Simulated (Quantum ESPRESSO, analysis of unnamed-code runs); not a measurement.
# V_F-V_F (F2 centre) in LiF (Fm-3m): configuration coordinates (+1/0) (Quantum ESPRESSO), part 2 of 2

How strongly does a change of charge (+1/0) at V_F-V_F (F2 centre) couple to the lattice of LiF (Fm-3m)? Model: a cell of 64 host atoms with 2 F taken out.

Quantum ESPRESSO 7.5; Quantum ESPRESSO plane-wave DFT, PBE, GBRV 1.5 PBE potentials; two charge states of a defect supercell and the line between their minima.

So far: Set-up; Relaxation at charge +1.

## 3. Relaxation at charge 0

Level of this step: Quantum ESPRESSO plane-wave DFT, PBE, GBRV 1.5 PBE potentials; relaxation of all atoms of a defect supercell at fixed charge in a uniform background (Quantum ESPRESSO).

The state with one electron more starts from the ideal cell with other random displacements.

Input file pw.in:

```
&CONTROL
  calculation = 'relax'
  prefix = 'pwscf'
  outdir = './tmp'
  pseudo_dir = './pseudo'
  tprnfor = .true.
  disk_io = 'low'
  nstep = 90
  forc_conv_thr = 0.00047
  etot_conv_thr = 0.0001
/
&SYSTEM
  ibrav = 0
  nat = 62
  ntyp = 2
  ecutwfc = 45
  ecutrho = 360
  nbnd = 161
  occupations = 'smearing'
  smearing = 'fd'
  degauss = 0.00073499
  nosym = .true.
/
&ELECTRONS
  conv_thr = 6d-08
  electron_maxstep = 100
  mixing_beta = 0.5
/
&IONS
  ion_dynamics = 'bfgs'
/
ATOMIC_SPECIES
Li     6.9400 li_pbe_v1.4.uspp.F.UPF
F     18.9984 f_pbe_v1.4.uspp.F.UPF
CELL_PARAMETERS angstrom
   8.1304333854    0.0000000000    0.0000000000
   0.0000000000    8.1304333854    0.0000000000
   0.0000000000    0.0000000000    8.1304333854
ATOMIC_POSITIONS angstrom
Li    -0.0092032309    0.0080752864   -0.0041289048
Li     0.0026888564    2.0412439980    2.0281510438
[... 8 atom lines left out ...]
Li     2.0464007123    2.0281493715    4.1003122647
[... 6 atom lines left out ...]
Li     2.0376325549    4.0773007124    2.0128438931
[... 25 atom lines left out ...]
F      4.0778100977    2.0653391659    4.0670433638
[... 6 atom lines left out ...]
F      4.0619017828    4.0617542098    2.0253638729
[... 3 atom lines left out ...]
Li     4.0680072805    4.0431818914    4.0715881114
[... 6 atom lines left out ...]
F      6.0862323939    6.1006624406    6.1021175152
K_POINTS gamma
```

Started as:

```
$ OMP_NUM_THREADS=1 mpirun -n 4 pw.x -in pw.in > pw.out
```

Output:

```text
[shortened: banners, details of potentials and solvers, and blank lines are left out]
[banner, memory and clock lines left out]
     gamma-point specific algorithms are used
     one sub-group per band group will be used
     bravais-lattice index     =            0
     lattice parameter (alat)  =      15.3643  a.u.
     unit-cell volume          =    3626.9176 (a.u.)^3
     number of atoms/cell      =           62
     number of atomic types    =            2
     number of electrons       =       306.00
     number of Kohn-Sham states=          161
     kinetic-energy cutoff     =      45.0000  Ry
     charge density cutoff     =     360.0000  Ry
     scf convergence threshold =      6.0E-08
     mixing beta               =       0.5000
     number of iterations used =            8  plain     mixing
     energy convergence thresh.=      1.0E-04
     force convergence thresh. =      4.7E-04
     Exchange-correlation=  SLA  PW   PBX  PBC
                           (   1   4   3   4   0   0   0)
     nstep                     =           90
     crystal axes: (cart. coord. in units of alat)
               a(1) = (   1.000000   0.000000   0.000000 )
               a(2) = (   0.000000   1.000000   0.000000 )
               a(3) = (   0.000000   0.000000   1.000000 )
     PseudoPot. # 1 for Li read from file:
     li_pbe_v1.4.uspp.F.UPF
     Pseudo is Ultrasoft, Zval =  3.0
     PseudoPot. # 2 for F  read from file:
     f_pbe_v1.4.uspp.F.UPF
     Pseudo is Ultrasoft, Zval =  7.0
     atomic species   valence    mass     pseudopotential
     Li                3.00     6.94000     Li( 1.00)
     F                 7.00    18.99840     F ( 1.00)
[...]
Total force =     0.002198     Total SCF correction =     0.000032
[...]
number of scf cycles    =  17
     number of bfgs steps    =  16
     energy             old  =   -1929.7526171341 Ry
     energy             new  =   -1929.7526318907 Ry
     CASE: energy            _new < energy            _old
     new trust radius        =       0.0029651151 bohr
[...]
ATOMIC_POSITIONS (angstrom)
Li               0.0005637101        0.0081989961        0.0144599541
[...]
Self-consistent Calculation
     iteration #  1     ecut=    45.00 Ry     beta= 0.50
     total energy              =   -1929.75264494 Ry
     estimated scf accuracy    <       0.00000316 Ry
     iteration #  2     ecut=    45.00 Ry     beta= 0.50
[...]
total energy              =   -1929.75264527 Ry
     estimated scf accuracy    <          2.0E-09 Ry
     iteration #  6     ecut=    45.00 Ry     beta= 0.50
[...]
k = 0.0000 0.0000 0.0000 (  9307 PWs)   bands (ev):
   -40.6436 -40.6276 -40.6271 -40.6246 -40.6200 -40.6111 -40.5760 -40.5574
[...]
the Fermi energy is     7.0612 ev
!    total energy              =   -1929.75264527 Ry
     estimated scf accuracy    <          1.7E-10 Ry
[...]
convergence has been achieved in   6 iterations
     Forces acting on atoms (cartesian axes, Ry/au):
     atom    1 type  1   force =     0.00016099    0.00004669    0.00014196
[...]
Total force =     0.001820     Total SCF correction =     0.000028
[...]
bfgs converged in  18 scf cycles and  17 bfgs steps
[...]
End of BFGS Geometry Optimization
     Final energy             =   -1929.7526452715 Ry
[...]
ATOMIC_POSITIONS (angstrom)
Li               0.0005637101        0.0081989961        0.0144599541
```

The steps of the relaxation:

| step | energy less that of the first step (eV) |
| --- | --- |
| 0 | 0.0000 |
| 1 | -0.0465 |
| 2 | -0.0896 |
| 3 | -0.1414 |
| 4 | -0.1956 |
| 5 | -0.2338 |
| 6 | -0.2417 |
| 7 | -0.2507 |
| 8 | -0.2614 |
| 9 | -0.2644 |
| 10 | -0.2658 |
| 11 | -0.2668 |
| 12 | -0.2679 |
| 13 | -0.2690 |
| 14 | -0.2694 |
| 15 | -0.2696 |
| 16 | -0.2698 |
| 17 | -0.2700 |

The atoms that moved most (Å):

| atom | dx | dy | dz | length |
| --- | --- | --- | --- | --- |
| F44 | 0.076 | -0.086 | 0.051 | 0.126 |
| F51 | 0.092 | 0.049 | -0.037 | 0.111 |
| Li11 | -0.013 | -0.085 | 0.055 | 0.102 |
| Li18 | -0.002 | 0.072 | -0.063 | 0.096 |
| F20 | -0.079 | 0.047 | -0.022 | 0.095 |
| Li4 | -0.023 | 0.003 | -0.084 | 0.087 |
| F13 | -0.067 | -0.043 | 0.032 | 0.086 |
| Li2 | -0.043 | 0.034 | 0.054 | 0.077 |

Levels next to the filling edge at the end (bands from 1, the run's own zero):

| spin | band | energy (eV) | filled by count |
| --- | --- | --- | --- |
| both | 149 | 0.166 | yes |
| both | 150 | 0.285 | yes |
| both | 151 | 0.293 | yes |
| both | 152 | 0.295 | yes |
| both | 153 | 6.315 | yes |
| both | 154 | 7.587 | no |
| both | 155 | 9.569 | no |
| both | 156 | 10.506 | no |
| both | 157 | 10.672 | no |
| both | 158 | 10.826 | no |

First to last step the energy falls by 0.270 eV; the largest move, 0.13 Å, is that of F44.

## 4. Single points along the line

The straight line between the two minima reduces the change of structure to one coordinate; points past both ends test how harmonic the wells are.

R(λ) = R₀ + λ (R₁ − R₀), centre of mass held: λ = 0 is the minimum of charge 0, λ = 1 that of charge +1. One of the runs, charge +1 at λ = 0:

Input file pw.in:

```
&CONTROL
  calculation = 'scf'
  prefix = 'pwscf'
  outdir = './tmp'
  pseudo_dir = './pseudo'
  tprnfor = .true.
  disk_io = 'low'
/
&SYSTEM
  ibrav = 0
  nat = 62
  ntyp = 2
  ecutwfc = 45
  ecutrho = 360
  nbnd = 161
  occupations = 'smearing'
  smearing = 'fd'
  degauss = 0.00073499
  nspin = 2
  starting_magnetization(1) = 0.1667
  starting_magnetization(2) = 0.0714
  tot_magnetization = 1
  tot_charge = 1
  nosym = .true.
/
&ELECTRONS
  conv_thr = 6d-08
  electron_maxstep = 100
  mixing_beta = 0.3
  startingpot = 'file'
  startingwfc = 'file'
/
ATOMIC_SPECIES
Li     6.9400 li_pbe_v1.4.uspp.F.UPF
F     18.9984 f_pbe_v1.4.uspp.F.UPF
CELL_PARAMETERS angstrom
   8.1304333854    0.0000000000    0.0000000000
   0.0000000000    8.1304333854    0.0000000000
   0.0000000000    0.0000000000    8.1304333854
ATOMIC_POSITIONS angstrom
Li     0.0005637101    0.0081989961    0.0144599541
Li    -0.0402155560    2.0747497827    2.0822086404
[... 8 atom lines left out ...]
Li     2.0334490771    1.9431609489    4.1557710585
[... 6 atom lines left out ...]
Li     2.0353986034    4.1491636782    1.9499863793
[... 5 atom lines left out ...]
Li    -0.0393352438    4.0173649034    4.0229230589
[... 7 atom lines left out ...]
Li     4.1082177095    2.0736622107    2.0818766740
[... 22 atom lines left out ...]
Li     4.1071719270    4.0165783888    4.0239636340
[... 6 atom lines left out ...]
F      6.0996456880    6.0889536961    6.0961650283
K_POINTS gamma
```

Output:

```text
[shortened: banners, details of potentials and solvers, and blank lines are left out]
[banner, memory and clock lines left out]
     gamma-point specific algorithms are used
     one sub-group per band group will be used
     bravais-lattice index     =            0
     lattice parameter (alat)  =      15.3643  a.u.
     unit-cell volume          =    3626.9176 (a.u.)^3
     number of atoms/cell      =           62
     number of atomic types    =            2
     number of electrons       =       305.00 (up: 153.00, down: 152.00)
     number of Kohn-Sham states=          161
     kinetic-energy cutoff     =      45.0000  Ry
     charge density cutoff     =     360.0000  Ry
     scf convergence threshold =      6.0E-08
     mixing beta               =       0.3000
     number of iterations used =            8  plain     mixing
     Exchange-correlation=  SLA  PW   PBX  PBC
                           (   1   4   3   4   0   0   0)
     crystal axes: (cart. coord. in units of alat)
[...]
total energy              =   -1931.54610380 Ry
     estimated scf accuracy    <      14.08960778 Ry
     total magnetization       =     1.00 Bohr mag/cell
[...]
iteration # 11     ecut=    45.00 Ry     beta= 0.30
[...]
k = 0.0000 0.0000 0.0000 (  9307 PWs)   bands (ev):
   -41.2022 -41.1988 -40.9676 -40.9664 -40.9557 -40.9544 -40.9116 -40.9062
[...]
k = 0.0000 0.0000 0.0000 (  9307 PWs)   bands (ev):
   -41.1449 -41.1419 -40.9515 -40.9503 -40.9396 -40.9384 -40.9036 -40.8983
[...]
the spin up/dw Fermi energies are     5.4419    4.6219 ev
!    total energy              =   -1930.20666239 Ry
     estimated scf accuracy    <       0.00000004 Ry
[...]
total magnetization       =     1.00 Bohr mag/cell
     absolute magnetization    =     1.02 Bohr mag/cell
     convergence has been achieved in  11 iterations
     Forces acting on atoms (cartesian axes, Ry/au):
     atom    1 type  1   force =    -0.00490433   -0.00390274   -0.00380162
[...]
Total force =     0.120669     Total SCF correction =     0.000432
```

Energies over each state's relaxed minimum (eV):

| λ | Q (amu½ Å) | charge +1 | charge 0 |
| --- | --- | --- | --- |
| -0.5 | -0.658 | 1.1669 | 0.1208 |
| 0 | 0.000 | 0.5124 | 0.0000 |
| 0.33 | 0.434 | 0.2271 | 0.0536 |
| 0.67 | 0.881 | 0.0535 | 0.2135 |
| 1 | 1.316 | 0.0000 | 0.4639 |
| 1.5 | 1.973 | 0.1302 | 1.0042 |

## 5. Configuration-coordinate diagram

Each curve is fitted by a parabola E = ½ Ω² Q² through its minimum; S = relaxation energy / ħΩ.

ΔQ = 1.316 amu½ Å, ΔR = 0.364 Å, modal mass 13.1 amu.

| state | ħΩ (meV) | relaxation energy (eV) | S | largest miss (meV) |
| --- | --- | --- | --- | --- |
| charge +1 | 50.0 | 0.512 | 10.25 | 5.1 |
| charge 0 | 46.6 | 0.464 | 9.95 | 13.4 |

## 6. Summary of results

| Item | Value |
| --- | --- |
| ΔQ | 1.32 amu½ Å |
| relaxation energy of charge plus 1 | 0.51 eV |
| relaxation energy of charge 0 | 0.46 eV |
| Huang–Rhys factor of charge 0 | 9.9 |

What this shows: The change of charge moves the atoms by ΔQ = 1.32 amu½ Å, and the cell's lattice takes up 0.51 eV (charge +1) and 0.46 eV (charge 0). From the minimum of charge 0 to that of charge +1 the largest moves are 0.09 to 0.11 Å, by 4 F and 4 Li atoms, 2.5 to 2.6 Å from the defect's centre. These are differences at fixed charge from uncorrected cell energies; ions beyond the cell can't answer, so in an ionic host they are too small. No level is placed here, since that needs the host's edges and a correction. Limits: one start from small random displacements, which can miss a deeper distorted minimum; one cell of 62 atoms at the zone centre, images 8.1 Å apart; that one point can miss the host's band edges, so a level near an edge may be bound by the sampling alone; PBE makes the gap too small and tends to spread out bound carriers.

[Logs are printed without paths, hosts, clocks, repeated set-up lines and the standing remarks that a program may print on its own settings, such as how far it seeks lower states.]

[Hosts, paths, dates, database ids (printed as entryN), source tags and the programs' standing remarks are cut or masked in the printed files.]
